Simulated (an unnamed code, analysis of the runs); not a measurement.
# Scatterers in a linear Ru chain, part 3 of 4

Aim: how strongly do single defects scatter electrons in this chain?

unnamed code; DFT LDA, plane waves, PAW; relaxation of a chain's period (the session's first sound run).

So far. Step 3 (The perfect wire): At the computed energy nearest the Fermi level there are 6 channels a spin, and the thermal average gives 6.00 G₀. Step 4 (Relaxation of the scattering region, 14 atoms, defect …): The largest force component on a free atom ends at 0.014 eV/Å, under the limit of 0.03. The first C ends nearest to C at 1.26 Å and Ru at 1.91 Å.

## 5. The open system, 14 atoms, defect CC set into the chain

This step: DFT LDA, plane waves, PAW; transmission of a junction in a chain (unnamed code).

The cell is now read as a scatterer between two semi-infinite leads, named by two sites one period apart. The scattering states in its self-consistent potential are matched to the leads' states at each energy. One point across is taken, as for a wire in vacuum.

Input file input.yaml:

```yaml
crystal:
  lattice:
    - [7.5, 0.0, 0.0]
    - [0.0, 7.5, 0.0]
    - [0.0, 0.0, 28.434073866]
  atoms:
    - { symbol: Ru, position: [0.5, 0.5, 0.0] }
    - { symbol: Ru, position: [0.5, 0.5, 0.075208105] }
    - { symbol: Ru, position: [0.5, 0.5, 0.150416211] }
    - { symbol: Ru, position: [0.5, 0.5, 0.225624316] }
    - { symbol: Ru, position: [0.5, 0.5, 0.3001605771] }
    - { symbol: Ru, position: [0.5, 0.5, 0.3765414328] }
    - { symbol: Ru, position: [0.5, 0.5, 0.448091435] }
    - { symbol: Ru, position: [0.5, 0.5, 0.6266532697] }
    - { symbol: Ru, position: [0.5, 0.5, 0.6982393951] }
    - { symbol: Ru, position: [0.5, 0.5, 0.774375684] }
    - { symbol: Ru, position: [0.5, 0.5, 0.849583789] }
    - { symbol: Ru, position: [0.5, 0.5, 0.924791895] }
    - { symbol: C, position: [0.5, 0.5, 0.5152754126] }
    - { symbol: C, position: [0.5, 0.5, 0.5594451626] }
kpoints:
  mp_grid: { grid: [1, 1, 5] }
scf:
  occupations: { method: fermi_dirac, width: 0.05 }
hamiltonian:
  xc: lda
output:
  transmission:
    e_range: [-2, 2]
    de: 0.035
    kmesh: [1, 1]
    reduced_basis: true
    leads: [[11, 0]]
  dos: { projected: true, e_range: [-4, 3] }
  write_potential: true
  write_density: true
  volumetric_format: npy
  elf: true
```

Command:

```bash
$ dft run input.yaml --threads 4 --pin off --max-ram 8192MiB --backend cpu --events-out ev --progress --plain --runs-dir out
```

Numbers of over 12 decimals in the logs are rounded to 6 here.

Output:

```text
[...]
Crystal: 14 atoms, lattice volume = 1599.417 Å³
Basis set: ecut = 420 eV, 31295 PW (Γ)
Bands: 120, of which v1, the nominal top of the filled ones, is band 100 counted from 1 (99 counted from 0)
Symmetry: 8 space group operations
[...]
k-points: 3 of 5 (time reversal used)
[...]
SCF iter   1: F=—  HF=-69524.563562 eV  |F-HF|=—  |Δ(HF+E_count)|=         —  Δρ=1.41e-2  dr2=1.38e1  ethr=1.77e-3  ⟨swp⟩=6.3  Hψ=1415  notcnv=0
[...]
SCF iter  13: F=-69524.242848 eV  HF=-69524.242848 eV  |F-HF|=7.04e-8  |Δ(HF+E_count)|=   2.73e-8  Δρ=1.64e-6  dr2=8.98e-8  ethr=5.00e-11  ⟨swp⟩=10.0  Hψ=934  notcnv=0
SCF 1 converged in 13 iterations: F = -69524.242848 eV  dr2 = 8.98e-8
[...]
transmission: 36 of 216 steps passed
transmission: 72 of 216 steps passed
[...]
transmission: 216 of 216 steps passed
SCF converged after 13 iterations
Free energy (F): -69524.242848 eV
[...]
Internal energy: -69523.857315 eV  (E = F + TS)
E sigma→0 (E₀):  -69524.050081 eV
Entropy (-TS):   -0.385532 eV (-27.538 meV/atom)
Fermi energy:    -2.298325 eV
[...]
--- Band table (eV) ---
  k-point 0: bands = [... 96 lower, -2.4651, -2.4628, -2.2970, -2.2955, -2.2468, -2.1971, -2.1717, -2.1704, ... 16 higher]
  k-point 1: bands = [... 96 lower, -2.4643, -2.4621, -2.2977, -2.2961, -2.2870, -2.1747, -2.1713, -2.1700, ... 16 higher]
  k-point 2: bands = [... 96 lower, -2.4631, -2.4610, -2.3265, -2.2988, -2.2972, -2.2851, -2.2851, -2.1706, ... 16 higher]
--- Transmission ---
  basis      : 497 plane waves across, 36 finite elements along
  points     : 1, standing for a mesh of 1 x 1
[...]
crystal 0  : Ru1, at the sites [11, 0], period 2.1385 Å, over 14.97 Å; its Hamiltonian steps by up to 14.5 meV
[...]
filled         : 20.4 meV over the level at which it is neutral
    channels       : 6.000000e0 a spin
[...]
junction   : crystal 0 to crystal 0, 0.37 to 26.67 Å
    transmission   : 1.343643e0 a spin
    error estimate : 3.961829e-4 a spin from the reduction of the transverse basis, at the most 1.156392e-3 at -1.475000 eV
    conductance    : 1.8520e14 S/m² at 300 K (1.8522e14 on every other energy)
    error estimate : 0.0 % from the energy spacing and 0.0 % from band edges of the leads and from resonances (wavevectors taken as independent; lower de), 0.0 % from the reduction of the transverse basis, 0.6 % from the steps of its leads' Hamiltonians or their offsets (lay more layers), 0.5 % from the distance to neutral
    resistance     : 4.1897e-3 Ω µm² beyond half of each lead's own
```

Elapsed: 47 s, on 4 threads of Arm Neoverse V2, shared host; peak memory 2.5 GiB; 2.9 min of CPU time.

Numbers from this step:

- energy at zero smearing: -69524.0501 eV
- transmission at the energy nearest the Fermi level, one spin: 1.344
- step of the lead's Hamiltonian: 14.5 meV
- conductance of the junction: 1.345 G₀

Transmission, one spin against energy, zero at the Fermi level:

```tsv
energy (eV)	transmission, one spin
-2.00	1.64
-1.90	1.43
-1.79	1.27
-1.69	1.14
-1.58	1.02
-1.48	0.924
-1.37	0.915
-1.23	0.909
-1.12	0.917
-1.02	0.935
-0.92	0.963
-0.81	0.999
-0.70	1.04
-0.60	1.09
-0.49	1.14
-0.39	1.19
-0.28	1.24
-0.18	1.28
-0.07	1.32
-0.01	1.34
0.07	1.36
0.17	1.39
0.28	1.41
0.38	1.42
0.48	1.43
0.59	1.44
0.69	1.45
0.80	1.46
0.91	1.47
1.01	1.48
1.11	1.49
1.22	1.50
1.36	1.51
1.47	1.52
1.57	1.53
1.68	1.53
1.78	1.54
1.89	1.54
1.99	1.54
```

Table of open channels of the lead, one spin by energy, zero at the Fermi level:

```tsv
energy (eV)	open channels of the lead, one spin
-2.000	3
-1.895	3
-1.790	3
-1.685	5
-1.615	5
-1.510	5
-1.405	6
-1.300	6
-1.195	6
-1.090	6
-0.985	6
-0.915	6
-0.810	6
-0.705	6
-0.600	6
-0.495	6
-0.390	6
-0.285	6
-0.215	6
-0.110	6
-0.005	6
0.100	6
0.205	6
0.310	4
0.415	4
0.485	4
0.590	4
0.695	4
0.800	4
0.905	4
1.010	4
1.115	4
1.185	4
1.290	4
1.395	4
1.500	4
1.605	4
1.710	4
1.815	4
1.885	4
```

Projected DOS an atom over height of the atomic layer and energy from the Fermi level. Layers: Ru Ru Ru Ru Ru Ru Ru C C Ru Ru Ru Ru Ru (hydrogen named only where alone); broadened by a Gaussian of 0.15 eV, since few k-points sample the long cell.

Values in states/eV, 22 rows by 14 columns, each cell a mean:
```
0.71 0.70 0.45 0.34 0.65 1.05 0.77 0.17 0.17 0.80 1.08 0.66 0.35 0.47
1.06 1.05 0.57 0.36 0.53 1.14 0.95 0.26 0.26 0.96 1.15 0.54 0.36 0.60
1.28 1.28 1.02 1.04 0.68 1.49 1.26 0.35 0.34 1.24 1.48 0.68 1.03 1.05
0.67 0.68 0.76 0.73 0.38 0.85 0.83 0.19 0.19 0.80 0.83 0.39 0.73 0.77
1.48 1.50 1.82 1.74 1.28 1.18 1.39 0.24 0.25 1.36 1.16 1.28 1.76 1.80
3.27 3.28 3.30 3.50 3.17 3.58 3.77 0.32 0.33 3.75 3.57 3.19 3.54 3.29
2.21 2.22 2.45 2.53 1.60 2.88 3.76 0.18 0.19 3.72 2.85 1.61 2.58 2.45
2.15 2.18 1.63 2.48 2.13 1.12 3.05 0.23 0.23 3.05 1.10 2.15 2.52 1.64
2.53 2.54 2.93 2.00 3.71 1.02 2.82 0.36 0.37 2.92 1.03 3.85 2.05 2.91
2.22 2.15 2.35 1.40 2.79 0.82 1.81 0.16 0.16 1.90 0.84 2.92 1.58 2.22
2.90 3.01 1.89 2.83 2.53 1.70 1.69 0.23 0.22 1.65 1.64 2.58 3.08 1.93
3.32 3.31 3.83 3.91 2.95 3.44 2.29 0.53 0.51 2.17 3.26 2.92 3.87 3.95
3.50 3.44 3.73 3.20 3.66 5.13 2.70 0.41 0.40 2.76 5.32 3.58 2.94 3.75
1.16 1.15 1.27 1.38 1.69 2.19 0.98 0.52 0.51 1.01 2.24 1.57 1.21 1.20
0.56 0.50 0.54 0.57 0.48 0.76 0.27 1.23 1.21 0.26 0.74 0.46 0.62 0.47
0.69 0.63 0.61 0.70 0.51 0.93 0.43 1.37 1.34 0.43 0.90 0.51 0.75 0.55
0.71 0.69 0.86 0.57 0.84 0.71 0.58 1.13 1.15 0.63 0.65 0.92 0.58 0.84
0.42 0.39 0.67 0.20 0.68 0.30 0.36 0.87 0.90 0.41 0.27 0.75 0.21 0.65
0.50 0.55 0.33 0.48 0.54 0.27 0.36 0.41 0.42 0.36 0.28 0.54 0.53 0.34
1.20 1.38 0.45 1.33 1.09 0.55 0.83 0.63 0.63 0.82 0.57 1.06 1.47 0.49
0.55 0.61 0.53 0.72 0.50 0.47 0.48 0.36 0.36 0.46 0.46 0.49 0.76 0.55
0.43 0.34 1.79 1.59 0.17 0.97 1.18 0.27 0.25 0.99 0.85 0.15 1.49 1.86
```
Columns: height of the atomic layer (Å) from 0 to 26.3 (not evenly spaced); rows upwards: energy from the Fermi level (eV) from -3.98 to 1.47.

ELF in the ca plane at fractional y = 0.500, with atoms of Ru and C within 0.2 Å of it. It is the smooth field of the valence electrons, not physical close to the nuclei.

Values, 11 rows by 16 columns, each cell a mean:
```
0.02 0.02 0.02 0.02 0.02 0.03 0.03 0.02 0.00 0.00 0.00 0.01 0.02 0.03 0.02 0.02
0.08 0.08 0.08 0.09 0.09 0.10 0.09 0.05 0.02 0.01 0.01 0.03 0.07 0.10 0.09 0.09
0.18 0.19 0.19 0.19 0.20 0.19 0.21 0.11 0.10 0.12 0.12 0.09 0.16 0.22 0.18 0.22
0.24 0.25 0.25 0.25 0.27 0.24 0.28 0.20 0.37 0.47 0.48 0.21 0.25 0.28 0.23 0.29
0.48 0.44 0.45 0.48 0.41 0.52 0.40 0.52 0.60 0.70 0.68 0.45 0.54 0.38 0.54 0.35
0.49 0.48 0.49 0.49 0.47 0.50 0.46 0.49 0.58 0.57 0.49 0.54 0.50 0.46 0.51 0.42
0.41 0.38 0.38 0.41 0.35 0.44 0.35 0.43 0.56 0.70 0.69 0.38 0.46 0.33 0.45 0.32
0.22 0.23 0.24 0.23 0.26 0.22 0.27 0.16 0.27 0.35 0.35 0.17 0.21 0.27 0.21 0.28
0.15 0.16 0.16 0.16 0.17 0.17 0.17 0.09 0.06 0.07 0.07 0.06 0.13 0.19 0.16 0.18
0.06 0.06 0.06 0.06 0.06 0.07 0.06 0.04 0.01 0.00 0.01 0.02 0.05 0.07 0.07 0.06
0.02 0.02 0.02 0.02 0.01 0.02 0.02 0.01 0.00 0.00 0.00 0.00 0.02 0.02 0.02 0.01
```
Columns run along c (16.0 Å, from fractional 0.20 to 0.76 of the cell), rows up along a (7.5 Å). Atoms in or near the plane, at fractional coordinates: Ru at (0.23, 0.50), Ru at (0.30, 0.50), Ru at (0.38, 0.50), Ru at (0.45, 0.50), Ru at (0.63, 0.50), Ru at (0.70, 0.50), C at (0.52, 0.50), C at (0.56, 0.50).

Valence density in the ca plane at fractional y = 0.500, with atoms of Ru and C within 0.2 Å of it. It is the smooth field of the valence electrons, not physical close to the nuclei.

Ten steps, logarithmic in the rise over the least value, from '0' (0.00 × 1e0 e/Å³) to '9' (9.82 × 1e0 e/Å³), each cell a mean:
```
00000000000000000000000000000000000000000000
00000000000000000000000000000000000000000000
00000000000000000000000000000000000000000000
00000000000000000000000000000000000000000000
00000000000000000000000000000000000000000000
11111011111011111111100000000000011111111101
22222122222122222222221111111111222222222212
35654345653345653356643333333333565434565334
58986468985468985579874555555545898656898546
79997579997579997689985666766656999867999658
69997579986579986689975566666656899757998657
46775457764357764467753444444434677545776445
23433233432234432234432222222222344323443223
11111111111111111111111111111111111111111111
00000000000000000000000000000000000000000000
00000000000000000000000000000000000000000000
00000000000000000000000000000000000000000000
00000000000000000000000000000000000000000000
00000000000000000000000000000000000000000000
00000000000000000000000000000000000000000000
```
Columns run along c (16.0 Å, from fractional 0.20 to 0.76 of the cell), rows up along a (7.5 Å). Atoms in or near the plane, at fractional coordinates: Ru at (0.23, 0.50), Ru at (0.30, 0.50), Ru at (0.38, 0.50), Ru at (0.45, 0.50), Ru at (0.63, 0.50), Ru at (0.70, 0.50), C at (0.52, 0.50), C at (0.56, 0.50).

Electrostatic potential energy in the ca plane at fractional y = 0.500, with atoms of Ru and C within 0.2 Å of it. With pseudopotentials it is smooth inside the atoms' cores, unlike the true potential.

Ten even steps from '0' (-94 eV) to '9' (3 eV), each cell a mean:
```
99999999999999999999999999999999999999999999
99999999999999999999999999999999999999999999
99999999999999999999999999999999999999999999
99999999999999999999999999999999999999999999
99999999999999999999999999999999999999999999
99999999999999999999999999999999999999999999
99999999999999999999999999999999999999999999
87678987678987678886789999999999767898767898
73126862137862137741158855765687312586213785
50004740005730005610027621531376100363000573
51005750016840016620037733652586100474001674
85457875458874458864478987887898644787446887
98889998889998889988899999999999888999888999
99999999999999999999999999999999999999999999
99999999999999999999999999999999999999999999
99999999999999999999999999999999999999999999
99999999999999999999999999999999999999999999
99999999999999999999999999999999999999999999
99999999999999999999999999999999999999999999
99999999999999999999999999999999999999999999
```
Columns run along c (16.0 Å, from fractional 0.20 to 0.76 of the cell; values clipped at the 3rd and 97th percentile), rows up along a (7.5 Å). Atoms in or near the plane, at fractional coordinates: Ru at (0.23, 0.50), Ru at (0.30, 0.50), Ru at (0.38, 0.50), Ru at (0.45, 0.50), Ru at (0.63, 0.50), Ru at (0.70, 0.50), C at (0.52, 0.50), C at (0.56, 0.50).

By hand: the program gives 1.8520 × 10^14 S/m² over the cell's cross-section of 56.25 Å² = 5.625 × 10^-19 m², so one cell conducts 1.042 × 10^-4 S. Divided by G0 = 2e²/h = 7.748 × 10^-5 S this is 1.34 G0, a resistance of 9.60 kΩ.

The conductance is 1.34 G₀, with 6 channels a spin open in the lead. The lead's Hamiltonian steps by 14.5 meV, which the program lets pass, though it counts in the error estimate.

## 6. Landauer integrals, 14 atoms

This step: Landauer integrals over the computed T(E), interpolated linearly between its energies (analysis of the runs above).

Conductance and thermopower are moments of T(E) over the thermal window; sliding the window along E stands for a gate that leaves T(E) rigid.

This step gave:

```
conductance at 300 K, interpolated from T(E) : 1.344 G₀
thermopower at 300 K                         : -1.638 μV/K
Lorenz number over L0                        : 0.9977
```

T(E) held rigid; rough near sharp steps of T(E). Table of conductance at 300 K by shift of the leads' level:

```tsv
shift of the leads' level (eV)	conductance at 300 K (G₀)
-1.65	1.10
-1.55	0.987
-1.45	0.924
-1.40	0.918
-1.30	0.911
-1.20	0.911
-1.10	0.921
-1.05	0.930
-0.95	0.954
-0.85	0.985
-0.75	1.02
-0.65	1.07
-0.60	1.09
-0.50	1.14
-0.40	1.18
-0.30	1.23
-0.20	1.27
-0.15	1.29
-0.05	1.33
0.05	1.36
0.15	1.38
0.20	1.39
0.30	1.41
0.40	1.42
0.50	1.43
0.60	1.44
0.65	1.45
0.75	1.46
0.85	1.47
0.95	1.47
1.05	1.48
1.10	1.49
1.20	1.50
1.30	1.51
1.40	1.52
1.45	1.52
1.55	1.53
1.65	1.53
```

T(E) held rigid; rough near sharp steps of T(E). The thermopower at 300 K by shift of the leads' level:

```tsv
shift of the leads' level (eV)	thermopower at 300 K (μV/K)
-1.65	7.63
-1.55	7.94
-1.45	1.66
-1.40	0.887
-1.30	0.319
-1.20	-0.430
-1.10	-1.18
-1.05	-1.53
-0.95	-2.14
-0.85	-2.61
-0.75	-2.93
-0.65	-3.09
-0.60	-3.11
-0.50	-3.07
-0.40	-2.90
-0.30	-2.65
-0.20	-2.34
-0.15	-2.17
-0.05	-1.82
0.05	-1.46
0.15	-1.15
0.20	-1.02
0.30	-0.797
0.40	-0.624
0.50	-0.506
0.60	-0.440
0.65	-0.423
0.75	-0.417
0.85	-0.435
0.95	-0.462
1.05	-0.484
1.10	-0.489
1.20	-0.484
1.30	-0.453
1.40	-0.397
1.45	-0.362
1.55	-0.283
1.65	-0.205
```

The two levels move by half the bias each and T(E) is held rigid. Current from the zero-bias T(E) against bias:

```tsv
bias (V)	current from the zero-bias T(E) (μA)
0.000	0
0.100	10.4
0.200	20.8
0.300	31.2
0.400	41.5
0.500	51.9
0.600	62.1
0.700	72.3
0.800	82.4
0.900	92.5
1.000	103
1.100	112
1.200	122
1.300	132
1.400	142
1.500	151
1.600	161
1.700	171
1.800	180
1.900	189
2.000	199
```

By hand, Mott's formula: S = −(π²k²T/3e) d ln T/dE, and π²k²T/3e = 7.33 μV/K × eV at 300 K. The computed T is 1.32 at -0.075 eV and 1.36 at +0.065 eV, so d ln T/dE ≈ 0.226 per eV and S ≈ -1.66 μV/K, against -1.64 from the integrals.

The thermopower is -1.64 μV/K. The Lorenz ratio is 1.00, where the Wiedemann-Franz law gives 1. Moving the level by up to 0.1 eV either way gives -2.0 to -1.3 μV/K.

## 7. Relaxation of the scattering region, 12 atoms, defect one Ru replaced by B

This step: DFT LDA, plane waves, PAW; relaxation of a junction in a chain, ends held (unnamed code).

System of this step: linear Ru chain, one Ru replaced by B. The cell holds 12 atoms: 11 Ru and 1 B. Its edges and angles: a = 7.500 Å, b = 7.500 Å, c = 24.546 Å, α = 90.0°, β = 90.0°, γ = 90.0°. Regions: held atoms, 7 atoms (7 Ru); free atoms, 5 atoms (4 Ru and 1 B). Vacuum lies along a and b. The structure's axis is c.

5 atoms at the defect are free to relax, while 7 stay where the perfect chain has them, so that the ends still repeat as a lead.

Input file input.yaml:

```yaml
crystal:
  lattice:
    - [7.5, 0.0, 0.0]
    - [0.0, 7.5, 0.0]
    - [0.0, 0.0, 24.545673866]
  atoms:
    - { symbol: Ru, position: [0.5, 0.5, 0.0] }
    - { symbol: Ru, position: [0.5, 0.5, 0.087122188] }
    - { symbol: Ru, position: [0.5, 0.5, 0.174244377] }
    - { symbol: Ru, position: [0.5, 0.5, 0.261366565] }
    - { symbol: Ru, position: [0.5, 0.5, 0.348488753] }
    - { symbol: Ru, position: [0.5, 0.5, 0.435610942] }
    - { symbol: B, position: [0.5, 0.5, 0.5] }
    - { symbol: Ru, position: [0.5, 0.5, 0.564389058] }
    - { symbol: Ru, position: [0.5, 0.5, 0.651511247] }
    - { symbol: Ru, position: [0.5, 0.5, 0.738633435] }
    - { symbol: Ru, position: [0.5, 0.5, 0.825755623] }
    - { symbol: Ru, position: [0.5, 0.5, 0.912877812] }
kpoints:
  mp_grid: { grid: [1, 1, 3] }
scf:
  occupations: { method: fermi_dirac, width: 0.05 }
hamiltonian:
  xc: lda
relax:
  constraints: [{ sites: [0, 1, 2, 3, 9, 10, 11] }]
  f_tol: 0.03
  max_steps: 40
```

Output:

```text
[...]
Crystal: 12 atoms, lattice volume = 1380.694 Å³
Basis set: ecut = 420 eV, 26987 PW (Γ)
Bands: 108, of which v1, the nominal top of the filled ones, is band 90 counted from 1 (89 counted from 0)
Symmetry: 16 space group operations
[...]
k-points: 2 of 3
[...]
SCF iter   1: F=—  HF=-63433.559038 eV  |F-HF|=—  |Δ(HF+E_count)|=         —  Δρ=3.07e-2  dr2=5.86e1  ethr=1.77e-3  ⟨swp⟩=6.5  Hψ=854  notcnv=0
[...]
SCF iter   9: F=-63432.740356 eV  HF=-63432.740364 eV  |F-HF|=7.83e-6  |Δ(HF+E_count)|=   2.34e-6  Δρ=1.84e-5  dr2=1.04e-5  ethr=1.26e-8  ⟨swp⟩=3.0  Hψ=738  notcnv=0
SCF 1 converged in 9 iterations: F = -63432.740356 eV  dr2 = 1.04e-5
[...]
relax step   1: F+E_penalty+E_count = -63432.74035569 eV  Δ(F+E_penalty+E_count) = +0.000e0 eV  max|allowed force component| = 1.002e1 eV/Å  Δτ_max = 0.0000 Å  (9 SCF iters, dr2 threshold 2.25e-5 eV, accepted)
[...]
SCF iter   1: F=—  HF=-63434.662396 eV  |F-HF|=—  |Δ(HF+E_count)|=         —  Δρ=1.11e-2  dr2=8.25e0  ethr=3.10e-3  ⟨swp⟩=4.5  Hψ=516  notcnv=0  defer=3
[...]
SCF iter   8: F=-63434.450413 eV  HF=-63434.450463 eV  |F-HF|=4.98e-5  |Δ(HF+E_count)|=   1.74e-6  Δρ=3.43e-5  dr2=5.43e-5  ethr=5.59e-8  ⟨swp⟩=3.0  Hψ=742  notcnv=0
SCF 2 converged in 8 iterations: F = -63434.450413 eV  dr2 = 5.43e-5
relax step   2: F+E_penalty+E_count = -63434.45041291 eV  Δ(F+E_penalty+E_count) = -1.710e0 eV  max|allowed force component| = 4.536e0 eV/Å  Δτ_max = 0.1076 Å  (8 SCF iters, dr2 threshold 1.00e-4 eV, accepted)
SCF iter   1: F=—  HF=-63435.116819 eV  |F-HF|=—  |Δ(HF+E_count)|=         —  Δρ=9.61e-3  dr2=7.50e0  ethr=3.10e-3  ⟨swp⟩=4.0  Hψ=496  notcnv=0  defer=3
[...]
SCF iter   8: F=-63434.906396 eV  HF=-63434.906424 eV  |F-HF|=2.79e-5  |Δ(HF+E_count)|=   2.00e-5  Δρ=3.65e-5  dr2=3.43e-5  ethr=5.59e-8  ⟨swp⟩=3.0  Hψ=712  notcnv=0
SCF 3 converged in 8 iterations: F = -63434.906396 eV  dr2 = 3.43e-5
relax step   3: F+E_penalty+E_count = -63434.90639576 eV  Δ(F+E_penalty+E_count) = -4.560e-1 eV  max|allowed force component| = 1.735e-1 eV/Å  Δτ_max = 0.1102 Å  (8 SCF iters, dr2 threshold 1.00e-4 eV, accepted)
[...]
relax step   4: F+E_penalty+E_count = -63434.90711207 eV  Δ(F+E_penalty+E_count) = -7.163e-4 eV  max|allowed force component| = 1.617e-2 eV/Å  Δτ_max = 0.0046 Å  (7 SCF iters, dr2 threshold 1.88e-6 eV, accepted)
[...]
SCF iter   4: F=-63434.907113 eV  HF=-63434.907113 eV  |F-HF|=4.93e-8  |Δ(HF+E_count)|=   1.01e-8  Δρ=1.37e-6  dr2=5.40e-8  ethr=5.59e-11  ⟨swp⟩=3.0  Hψ=698  notcnv=0
SCF 5 converged in 4 iterations: F = -63434.907113 eV  dr2 = 5.40e-8
relax step   5: F+E_penalty+E_count = -63434.90711281 eV  Δ(F+E_penalty+E_count) = -7.343e-7 eV  max|allowed force component| = 1.616e-2 eV/Å  Δτ_max = 0.0000 Å  (4 SCF iters, accepted)
SCF converged after 4 iterations
Free energy (F): -63434.907113 eV
[...]
Internal energy: -63434.648707 eV  (E = F + TS)
E sigma→0 (E₀):  -63434.777910 eV
Entropy (-TS):   -0.258406 eV (-21.534 meV/atom)
Fermi energy:    -2.143523 eV
[...]
--- Forces (eV/Å), atoms counted from 1 ---
  atom   1  Ru     0.00000000     0.00000000     0.00000000
  atom   2  Ru     0.00000000     0.00000000    -0.31134570
  atom   3  Ru     0.00000000     0.00000000    -0.65822934
  atom   4  Ru     0.00000000     0.00000000    -1.76447714
  atom   5  Ru     0.00000000     0.00000000     0.00696412
  atom   6  Ru     0.00000000     0.00000000    -0.01616166
  atom   7  B      0.00000000     0.00000000     0.00000000
  atom   8  Ru     0.00000000     0.00000000     0.01616166
  atom   9  Ru     0.00000000     0.00000000    -0.00696412
  atom  10  Ru     0.00000000     0.00000000     1.76447714
  atom  11  Ru     0.00000000     0.00000000     0.65822934
  atom  12  Ru     0.00000000     0.00000000     0.31134570
  max |Σ_I F_I| component: 1.67e-16 eV/Å
--- Relaxed structure (5 steps of the walk, 5 accepted, 0 SCFs on fresh bases) ---
  F+E_penalty+E_count = -63434.90711281 eV   max|allowed force component| = 1.616e-2 eV/Å
  atoms:
    - { symbol: Ru, position: [0.5, 0.5, 0.0] }
    - { symbol: Ru, position: [0.5, 0.5, 0.087122] }
    - { symbol: Ru, position: [0.5, 0.5, 0.174244377] }
    - { symbol: Ru, position: [0.5, 0.5, 0.261366565] }
    - { symbol: Ru, position: [0.5, 0.5, 0.343278] }
    - { symbol: Ru, position: [0.5, 0.5, 0.426923] }
    - { symbol: B, position: [0.5, 0.5, 0.5] }
    - { symbol: Ru, position: [0.5, 0.5, 0.573077] }
    - { symbol: Ru, position: [0.5, 0.5, 0.656722] }
    - { symbol: Ru, position: [0.5, 0.5, 0.738633435] }
    - { symbol: Ru, position: [0.5, 0.5, 0.825756] }
    - { symbol: Ru, position: [0.5, 0.5, 0.912878] }
```

It took 16 s on 4 threads; peak memory 1.6 GiB; 60 s of CPU time.

Step by step:

```tsv
step	energy less that of the first step (eV)	largest force component (eV/Å)
1	0.0000	10.0216
2	-1.7101	4.5356
3	-2.1660	0.1735
4	-2.1668	0.0162
5	-2.1668	0.0162
```

The run keeps the 16 symmetry operations that it works with, so distortions that break them were not tested.

The atoms that moved most (Å):

```tsv
atom	dx	dy	dz	length
Ru8	0.000	0.000	0.213	0.213
Ru6	0.000	0.000	-0.213	0.213
Ru5	0.000	0.000	-0.128	0.128
Ru9	0.000	0.000	0.128	0.128
```

Numbers from this step:

```yaml
energy_at_zero_smearing: -63434.7779 eV
```

The largest force component on a free atom ends at 0.016 eV/Å, under the limit of 0.03. B ends nearest to Ru at 1.79 Å and Ru at 1.79 Å.

(Continued in part 4 of 4.)

[Logs are printed without paths, hosts, clocks, repeated set-up lines and the standing remarks that a program may print on its own settings, such as how far it seeks lower states.]

[Hosts, paths, dates, database ids (printed as entryN), source tags and the programs' standing remarks are cut or masked in the printed files.]
